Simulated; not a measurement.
# Cs2TcCl6 (started from the K2PtCl6 type) (Fm-3m): Hubbard U and Hund's J by constrained RPA, part 2 of 3

Wanted: the parameters of a Hubbard-Kanamori model for Cs2TcCl6 (started from the K2PtCl6 type) (Fm-3m).

Non-magnetic LDA, then constrained RPA, plane waves, PAW.

So far: Starting point; LDA bands and orbital weights.

The structure was built from a prototype and need not be the compound's stable phase.

### Step 3. Constrained RPA: Tc t2g, bands v2 to c1, 2×2×2 mesh, medium accuracy

Constrained RPA screens the interaction with every transition except those inside the target bands, which a later many-body model would treat itself.

This step: constrained RPA on LDA, plane waves, PAW.

The input, input.yaml:

```yaml
crystal:
  lattice:
    - [0.0, 4.8789073, 4.8789073]
    - [4.8789073, 0.0, 4.8789073]
    - [4.8789073, 4.8789073, 0.0]
  atoms:
    - { symbol: Cs, position: [0.25, 0.25, 0.25] }
    - { symbol: Cs, position: [0.75, 0.75, 0.75] }
    - { symbol: Tc, position: [0.0, 0.0, 0.0] }
    - { symbol: Cl, position: [0.2379682099, 0.2379682099, 0.7620317901] }
    - { symbol: Cl, position: [0.7620317901, 0.7620317901, 0.2379682099] }
    - { symbol: Cl, position: [0.2379682099, 0.7620317901, 0.2379682099] }
    - { symbol: Cl, position: [0.7620317901, 0.2379682099, 0.7620317901] }
    - { symbol: Cl, position: [0.7620317901, 0.2379682099, 0.2379682099] }
    - { symbol: Cl, position: [0.2379682099, 0.7620317901, 0.7620317901] }
kpoints:
  mp_grid: { grid: [4, 4, 4] }
hamiltonian:
  xc: lda
scf:
  occupations: { method: gaussian, width: 0.08 }
  n_extra_bands: 19
  max_iter: 150
  lower_state_search: "off"
output:
  crpa:
    kmesh: [2, 2, 2]
    target_bands: [v2, c1]
    projections: [{ species: Tc, l: d, shell: 4, orbitals: [dxz, dyz, dxy] }]
  local_orbitals:
    kmesh: [4, 4, 4]
    orbitals: [{ species: Tc, l: d, shell: 4, orbitals: [dxz, dyz, dxy] }]
    window: { bands: [v2, c1] }
    seedname: lo
```

Launch:

```bash
dft run input.yaml --threads 4 --pin off --max-ram 14745MiB --backend cpu --events-out ev --progress --plain --runs-dir out
```

Numbers of over 12 decimals in the logs are rounded to 6 here.

What it wrote:

```text
[...]
Crystal: 9 atoms, lattice volume = 232.272 Å³
Basis set: ecut = 500 eV, 5961 PW (Γ)
Bands: 57, of which v1, the nominal top of the filled ones, is band 38 counted from 1 (37 counted from 0)
Symmetry: 48 space group operations
[...]
k-points: 8 of 64
[...]
SCF iter   1: F=—  HF=-22572.869466 eV  |F-HF|=—  |Δ(HF+E_count)|=         —  Δρ=6.97e-2  dr2=2.75e1  ethr=3.10e-3  ⟨swp⟩=6.8  Hψ=2049  notcnv=0  defer=38
[...]
SCF iter   9: F=-22567.423158 eV  HF=-22567.423158 eV  |F-HF|=3.78e-8  |Δ(HF+E_count)|=   1.30e-6  Δρ=5.37e-6  dr2=8.95e-8  ethr=1.33e-10  ⟨swp⟩=15.9  Hψ=2914  notcnv=0
SCF 1 converged in 9 iterations: F = -22567.423158 eV  dr2 = 8.95e-8
[...]
NSCF: frozen V_eff on 11 k-points
[...]
cRPA screening: q 1/8
cRPA screening: q 2/8
cRPA screening: q 6/8 (q-point 4)
SCF converged after 9 iterations
Free energy (F): -22567.423158 eV
[...]
Internal energy: -22567.373894 eV  (E = F + TS)
E sigma→0 (E₀):  -22567.398526 eV
Entropy (-TS):   -0.049264 eV (-5.474 meV/atom)
Fermi energy:    5.500268 eV
[...]
--- Band table (eV; the first three rows and the last of 8) ---
  k-point 0: bands = [... 34 lower, 3.8858, 3.8858, 5.3585, 5.3585, 5.3585, 8.5820, 8.5820, 9.9146, ... 15 higher]
  k-point 1: bands = [... 34 lower, 3.7060, 3.7571, 5.3695, 5.4531, 5.4531, 8.3959, 8.3959, 10.4579, ... 15 higher]
  k-point 2: bands = [... 34 lower, 3.5827, 3.5827, 5.3717, 5.5212, 5.5212, 8.2499, 8.2499, 11.4951, ... 15 higher]
  k-point 7: bands = [... 34 lower, 3.5613, 3.5613, 5.4507, 5.4507, 5.7250, 7.7806, 8.3378, 12.0186, ... 15 higher]
--- cRPA (band scheme, projected local orbitals): target bands 37..39 (1-based), 3 Wannier function(s), 2×2×2 mesh, 78 bands' worth read of 83 solved, ecut_chi 136.0 eV, v(q+G=0) probe_charge, pair densities all_electron ---
  bands read: the sum over 78 bands ends inside a degenerate multiplet in 4 slots, whose members it reads at an even weight; the widest, k=0: bands 78 to 80 (counted from 1) at 1/3 each
  χ-basis size per q: N_G = 832..869
  window electrons = 3.0000, filled by tetrahedron_uncorrected; constrained ε̄⁻¹(q = 0, 0) head = 0.264596; min gauge Gram eig = 0.6522
  Kanamori averages over each shell's own Wannier functions (sites counted from 0, functions from 1):
    Site 2, 4D, 3 of 5 d orbitals (Wannier functions 1, 2, 3; wannier90's mr 2, 3, 5):
      screened: U = 3.0066 eV, U' = 2.4481 eV, J = 0.2355 eV
      screened, to within: U = 9.0e-3 eV, U' = 9.0e-3 eV, J = 8.8e-4 eV
      bare: V = 10.6543 eV, V' = 9.8214 eV, J = 0.3419 eV
  Hermiticity witness max|P − P†| over intra, direct and exchange elements: 7.11e-15 eV (screened), 5.84e-27 eV (bare)
  Reality witness max|Im| over intra, direct and exchange elements: 1.61e-19 eV (screened), 1.05e-18 eV (bare)
```

It took 25 s on 4 threads of Arm Neoverse V2, shared host; peak memory 1.2 GiB.

This step gave:

```
U                                                 : 3.007 eV
U prime (inter-orbital)                           : 2.448 eV
J                                                 : 0.2355 eV
bare V                                            : 10.65 eV
bare J                                            : 0.3419 eV
stated bound on U                                 : 0.008979 eV
U over bare V                                     : 0.2822
electrons in the window                           : 3.000
head of the constrained inverse dielectric matrix : 0.2646
least eigenvalue of the projection's overlap      : 0.6522
target functions                                  : 3
bands in the sums                                 : 78
r.m.s. miss of the model bands                    : 0.001075 eV
width of the target bands                         : 0.6003 eV
weight of the projected orbitals in the window    : 0.6687
```

On the Tc t2g shell, screening brings the on-site interaction from 10.7 eV down to U = 3.01 eV.

Kanamori averages over each shell's functions. Crpa shells, by row:

| site | element | shell | orbitals | U (eV) | U' (eV) | J (eV) | bare V (eV) | bare V' (eV) | bare J (eV) | bound on U (eV) |
| --- | --- | --- | --- | --- | --- | --- | --- | --- | --- | --- |
| 3 | Tc | 4D | 3 | 3.007 | 2.448 | 0.2355 | 10.65 | 9.821 | 0.3419 | 0.008979 |

Density-density elements U_iijj, eV. U matrix, by row:

| orbital | Tc3 dxz | Tc3 dyz | Tc3 dxy |
| --- | --- | --- | --- |
| Tc3 dxz | 3.007 | 2.448 | 2.448 |
| Tc3 dyz | 2.448 | 3.007 | 2.448 |
| Tc3 dxy | 2.448 | 2.448 | 3.007 |

Exchange elements U_ijji, eV. J matrix, by row:

| orbital | Tc3 dxz | Tc3 dyz | Tc3 dxy |
| --- | --- | --- | --- |
| Tc3 dxz | - | 0.235 | 0.235 |
| Tc3 dyz | 0.235 | - | 0.235 |
| Tc3 dxy | 0.235 | 0.235 | - |

Projected local orbitals of the target window. The electronic bands at the labelled points (eV, zero at the Fermi level; # counts the bands kept):

| point | #1 | #2 | #3 |
| --- | --- | --- | --- |
| Γ | -0.14 | -0.14 | -0.14 |
| halfway | -0.27 | 0.06 | 0.06 |
| X | -0.37 | 0.23 | 0.23 |
| halfway | -0.32 | 0.20 | 0.21 |
| U | -0.21 | 0.13 | 0.18 |
| jump to K | -0.21 | 0.13 | 0.18 |
| halfway | -0.11 | -0.02 | -0.01 |
| Γ | -0.14 | -0.14 | -0.14 |
| halfway | -0.13 | -0.05 | -0.05 |
| L | -0.13 | 0.02 | 0.02 |
| halfway | -0.07 | -0.02 | 0.12 |
| W | -0.05 | -0.05 | 0.22 |
| halfway | -0.27 | 0.15 | 0.23 |
| X | -0.37 | 0.23 | 0.23 |

The same for Kohn-Sham, solved directly:

| point | #1 | #2 | #3 |
| --- | --- | --- | --- |
| Γ | -0.14 | -0.14 | -0.14 |
| X | -0.37 | 0.23 | 0.23 |
| U | -0.21 | 0.13 | 0.17 |
| K | -0.21 | 0.13 | 0.17 |
| Γ | -0.14 | -0.14 | -0.14 |
| L | -0.13 | 0.02 | 0.02 |
| W | -0.05 | -0.05 | 0.22 |
| X | -0.37 | 0.23 | 0.23 |

The first set of electronic bands as a text plot (rows in eV):

```
    0.2 |           ****                                 ********
    0.2 |         **   ***                              *     *
    0.2 |        *        *                            *
    0.1 |                ***
    0.1 |       *           *                         *      *
    0.1 |                  *                         *      *
    0.1 |      *             **                     *
    0.0 |                   *                      *
    0.0 |    **                *               ******
    0.0 |                      **             *      **    *
    0.0 |                    **  *           *         **
   -0.1 |   *                  * ***        *          ****
   -0.1 |                   *     **       *         **
   -0.1 |  *                    *   *     *        **      *
   -0.1 |**                *     ******************
   -0.2 | **
   -0.2 |                                                   *
   -0.2 |   *             *
   -0.2 |    **          *                                   *
   -0.3 |      *
   -0.3 |               *
   -0.3 |       *                                             *
   -0.3 |        *     *
   -0.4 |         *****                                        **
         Γ           X  U|K            Γ         L        W     X
```

Onsite levels, by row:

| orbital | level less Fermi level (eV) |
| --- | --- |
| Tc3 dxz | -0.0091 |
| Tc3 dyz | -0.0091 |
| Tc3 dxy | -0.0091 |

Largest distinct elements between sites. Hoppings, by row:

| from | to | cell | distance (Å) | t (eV) |
| --- | --- | --- | --- | --- |
| Tc3 dxz | Tc3 dxz | 0 -1 0 | 6.9 | -0.0612 |
| Tc3 dxz | Tc3 dxz | 0 1 -1 | 6.9 | 0.0142 |
| Tc3 dxy | Tc3 dxz | 1 0 0 | 6.9 | 0.0117 |
| Tc3 dyz | Tc3 dyz | 0 2 -2 | 13.8 | -0.0037 |
| Tc3 dxz | Tc3 dxz | 1 -1 -1 | 9.758 | 0.0014 |
| Tc3 dxy | Tc3 dyz | 2 0 -2 | 13.8 | -5.00e-4 |
| Tc3 dxz | Tc3 dxy | 1 0 -2 | 11.95 | 3.00e-4 |
| Tc3 dxz | Tc3 dxz | 0 2 -2 | 13.8 | 3.00e-4 |
| Tc3 dxy | Tc3 dxy | -1 -2 2 | 15.43 | 0 |
| Tc3 dyz | Tc3 dyz | -3 1 1 | 16.9 | 0 |
| Tc3 dyz | Tc3 dyz | 2 -2 2 | 19.52 | 0 |
| Tc3 dxz | Tc3 dyz | -1 0 1 | 6.9 | 0 |

### Step 4. Constrained RPA: Tc d, bands v2 to c3, 2×2×2 mesh, medium accuracy

input.yaml: that of step 3 with these lines changed.

```diff
@@ -27,8 +27,8 @@
     kmesh: [2, 2, 2]
-    target_bands: [v2, c1]
-    projections: [{ species: Tc, l: d, shell: 4, orbitals: [dxz, dyz, dxy] }]
+    target_bands: [v2, c3]
+    projections: [{ species: Tc, l: d, shell: 4 }]
   local_orbitals:
     kmesh: [4, 4, 4]
-    orbitals: [{ species: Tc, l: d, shell: 4, orbitals: [dxz, dyz, dxy] }]
-    window: { bands: [v2, c1] }
+    orbitals: [{ species: Tc, l: d, shell: 4 }]
+    window: { bands: [v2, c3] }
     seedname: lo
```

What it wrote:

```text
[...]
Crystal: 9 atoms, lattice volume = 232.272 Å³
Basis set: ecut = 500 eV, 5961 PW (Γ)
Bands: 57, of which v1, the nominal top of the filled ones, is band 38 counted from 1 (37 counted from 0)
Symmetry: 48 space group operations
[...]
k-points: 8 of 64
[...]
SCF iter   1: F=—  HF=-22572.869466 eV  |F-HF|=—  |Δ(HF+E_count)|=         —  Δρ=6.97e-2  dr2=2.75e1  ethr=3.10e-3  ⟨swp⟩=6.8  Hψ=2049  notcnv=0  defer=38
[...]
SCF iter   9: F=-22567.423158 eV  HF=-22567.423158 eV  |F-HF|=3.78e-8  |Δ(HF+E_count)|=   1.30e-6  Δρ=5.37e-6  dr2=8.95e-8  ethr=1.33e-10  ⟨swp⟩=15.9  Hψ=2914  notcnv=0
SCF 1 converged in 9 iterations: F = -22567.423158 eV  dr2 = 8.95e-8
[...]
cRPA screening: q 1/8
cRPA screening: q 2/8
cRPA screening: q 6/8 (q-point 4)
SCF converged after 9 iterations
Free energy (F): -22567.423158 eV
[...]
Internal energy: -22567.373894 eV  (E = F + TS)
E sigma→0 (E₀):  -22567.398526 eV
Entropy (-TS):   -0.049264 eV (-5.474 meV/atom)
Fermi energy:    5.500268 eV
[...]
--- Band table (eV; the first three rows and the last of 8) ---
  k-point 0: bands = [... 34 lower, 3.8858, 3.8858, 5.3585, 5.3585, 5.3585, 8.5820, 8.5820, 9.9146, ... 15 higher]
  k-point 1: bands = [... 34 lower, 3.7060, 3.7571, 5.3695, 5.4531, 5.4531, 8.3959, 8.3959, 10.4579, ... 15 higher]
  k-point 2: bands = [... 34 lower, 3.5827, 3.5827, 5.3717, 5.5212, 5.5212, 8.2499, 8.2499, 11.4951, ... 15 higher]
  k-point 7: bands = [... 34 lower, 3.5613, 3.5613, 5.4507, 5.4507, 5.7250, 7.7806, 8.3378, 12.0186, ... 15 higher]
[...]
χ-basis size per q: N_G = 832..869
[...]
Site 2, 4D, 5 of 5 d orbitals (Wannier functions 1, 2, 3, 4, 5; wannier90's mr 1, 2, 3, 4, 5):
      screened: U = 2.9592 eV, U' = 2.4533 eV, J = 0.2151 eV
      screened d-shell averages: U_bar = F0 = 2.5545 eV, J_bar = 0.3163 eV
      screened, to within: U = 8.2e-3 eV, U' = 8.2e-3 eV, J = 8.6e-4 eV
      screened d-shell averages, to within: U_bar = 6.5e-3 eV, J_bar = 1.3e-3 eV
      bare: V = 10.3105 eV, V' = 9.5369 eV, J = 0.3086 eV
      bare d-shell averages: V_bar = F0 = 9.6916 eV, J_bar = 0.4634 eV
[...]
```

The job ended after 40 s (4 threads; peak memory 1.3 GiB).

Numbers from this step:

```
U                                                 : 2.959 eV
U prime (inter-orbital)                           : 2.453 eV
J                                                 : 0.2151 eV
bare V                                            : 10.31 eV
bare J                                            : 0.3086 eV
stated bound on U                                 : 0.008144 eV
U over bare V                                     : 0.2870
electrons in the window                           : 3.000
head of the constrained inverse dielectric matrix : 0.2665
least eigenvalue of the projection's overlap      : 0.5021
target functions                                  : 5
bands in the sums                                 : 82
r.m.s. miss of the model bands                    : 0.001149 eV
width of the target bands                         : 3.453 eV
weight of the projected orbitals in the window    : 0.6095
```

On the Tc d shell, screening brings the on-site interaction from 10.3 eV down to U = 2.96 eV.

Kanamori averages over each shell's functions. Crpa shells, by row:

| site | element | shell | orbitals | U (eV) | U' (eV) | J (eV) | bare V (eV) | bare V' (eV) | bare J (eV) | bound on U (eV) |
| --- | --- | --- | --- | --- | --- | --- | --- | --- | --- | --- |
| 3 | Tc | 4D | 5 | 2.959 | 2.453 | 0.2151 | 10.31 | 9.537 | 0.3086 | 0.008144 |

Density-density elements U_iijj, eV. U matrix, by row:

| orbital | Tc3 dz2 | Tc3 dxz | Tc3 dyz | Tc3 dx2-y2 | Tc3 dxy |
| --- | --- | --- | --- | --- | --- |
| Tc3 dz2 | 2.858 | 2.539 | 2.539 | 2.304 | 2.337 |
| Tc3 dxz | 2.539 | 3.027 | 2.467 | 2.404 | 2.467 |
| Tc3 dyz | 2.539 | 2.467 | 3.027 | 2.404 | 2.467 |
| Tc3 dx2-y2 | 2.304 | 2.404 | 2.404 | 2.858 | 2.606 |
| Tc3 dxy | 2.337 | 2.467 | 2.467 | 2.606 | 3.027 |

Exchange elements U_ijji, eV. J matrix, by row:

| orbital | Tc3 dz2 | Tc3 dxz | Tc3 dyz | Tc3 dx2-y2 | Tc3 dxy |
| --- | --- | --- | --- | --- | --- |
| Tc3 dz2 | - | 0.174 | 0.174 | 0.277 | 0.23 |
| Tc3 dxz | 0.174 | - | 0.24 | 0.211 | 0.24 |
| Tc3 dyz | 0.174 | 0.24 | - | 0.211 | 0.24 |
| Tc3 dx2-y2 | 0.277 | 0.211 | 0.211 | - | 0.156 |
| Tc3 dxy | 0.23 | 0.24 | 0.24 | 0.156 | - |

Projected local orbitals of the target window. Electronic bands along the path, in eV, zero at the Fermi level; # counts the bands kept:

| point | #1 | #2 | #3 | #4 | #5 |
| --- | --- | --- | --- | --- | --- |
| Γ | -0.14 | -0.14 | -0.14 | 3.08 | 3.08 |
| halfway | -0.27 | 0.06 | 0.06 | 2.53 | 3.08 |
| X | -0.37 | 0.23 | 0.23 | 2.01 | 3.08 |
| halfway | -0.32 | 0.20 | 0.21 | 2.07 | 3.03 |
| U | -0.21 | 0.13 | 0.18 | 2.24 | 2.91 |
| jump to K | -0.21 | 0.13 | 0.18 | 2.24 | 2.91 |
| halfway | -0.11 | -0.02 | -0.01 | 2.77 | 2.86 |
| Γ | -0.14 | -0.14 | -0.14 | 3.08 | 3.08 |
| halfway | -0.13 | -0.05 | -0.05 | 2.90 | 2.90 |
| L | -0.13 | 0.02 | 0.02 | 2.75 | 2.75 |
| halfway | -0.07 | -0.02 | 0.12 | 2.50 | 2.80 |
| W | -0.05 | -0.05 | 0.22 | 2.28 | 2.84 |
| halfway | -0.27 | 0.15 | 0.23 | 2.12 | 2.98 |
| X | -0.37 | 0.23 | 0.23 | 2.01 | 3.08 |

The same for Kohn-Sham, solved directly:

| point | #1 | #2 | #3 | #4 | #5 |
| --- | --- | --- | --- | --- | --- |
| Γ | -0.14 | -0.14 | -0.14 | 3.08 | 3.08 |
| X | -0.37 | 0.23 | 0.23 | 2.01 | 3.08 |
| U | -0.21 | 0.13 | 0.17 | 2.24 | 2.91 |
| K | -0.21 | 0.13 | 0.17 | 2.24 | 2.91 |
| Γ | -0.14 | -0.14 | -0.14 | 3.08 | 3.08 |
| L | -0.13 | 0.02 | 0.02 | 2.75 | 2.75 |
| W | -0.05 | -0.05 | 0.22 | 2.28 | 2.84 |
| X | -0.37 | 0.23 | 0.23 | 2.01 | 3.08 |

The first set of electronic bands as a text plot (rows in eV, shown from -0.4 to 2.7 only):

```
    2.7 |    **              ***                  ***
    2.5 |      *            *                        **
    2.4 |       *          *                           **
    2.3 |                 *                              ***
    2.2 |        ***    **                                  **
    2.0 |           ****                                      ***
    1.9 |
    1.8 |
    1.6 |
    1.5 |
    1.4 |
    1.2 |
    1.1 |
    1.0 |
    0.9 |
    0.7 |
    0.6 |
    0.5 |
    0.3 |
    0.2 |        **********                            **********
    0.1 |      **         ******                *******     **
    0.0 |  ****             *********     ******   *********
   -0.2 |******          ***     *******************        **
   -0.3 |      **********                                     ***
         Γ           X  U|K            Γ         L        W     X
```

Onsite levels, by row:

| orbital | level less Fermi level (eV) |
| --- | --- |
| Tc3 dz2 | 2.696 |
| Tc3 dxz | -0.0077 |
| Tc3 dyz | -0.0077 |
| Tc3 dx2-y2 | 2.696 |
| Tc3 dxy | -0.0077 |

Largest distinct elements between sites. Hoppings, by row:

| from | to | cell | distance (Å) | t (eV) |
| --- | --- | --- | --- | --- |
| Tc3 dx2-y2 | Tc3 dx2-y2 | 0 0 -1 | 6.9 | 0.1008 |
| Tc3 dz2 | Tc3 dz2 | 0 -1 0 | 6.9 | 0.0667 |
| Tc3 dxy | Tc3 dxy | 1 -1 0 | 6.9 | -0.0611 |
| Tc3 dx2-y2 | Tc3 dz2 | 0 -1 1 | 6.9 | 0.0591 |
| Tc3 dz2 | Tc3 dz2 | 0 0 1 | 6.9 | -0.0358 |
| Tc3 dz2 | Tc3 dxy | -1 1 0 | 6.9 | 0.0307 |
| Tc3 dyz | Tc3 dx2-y2 | -1 0 0 | 6.9 | -0.0266 |
| Tc3 dyz | Tc3 dz2 | -1 0 0 | 6.9 | 0.0154 |
| Tc3 dxz | Tc3 dxz | 1 -1 0 | 6.9 | 0.0141 |
| Tc3 dxy | Tc3 dxz | 1 0 0 | 6.9 | 0.0121 |
| Tc3 dz2 | Tc3 dz2 | 1 1 -1 | 9.758 | -0.0098 |
| Tc3 dx2-y2 | Tc3 dx2-y2 | -1 1 -1 | 9.758 | -0.0075 |

[end of part 2 of 3]

[Paths, hosts, dates, memory and timing lines, banners, echoed tables and standing remarks are left out of the program output.]

[Logs are printed without paths, hosts, clocks, repeated set-up lines and the standing remarks that a program may print on its own settings, such as how far it seeks lower states.]

[Runs of the session that timed out or met a known fault of the program may be left out.]

[Hosts, paths, dates, database ids (printed as entryN), source tags and the programs' standing remarks are cut or masked in the printed files.]
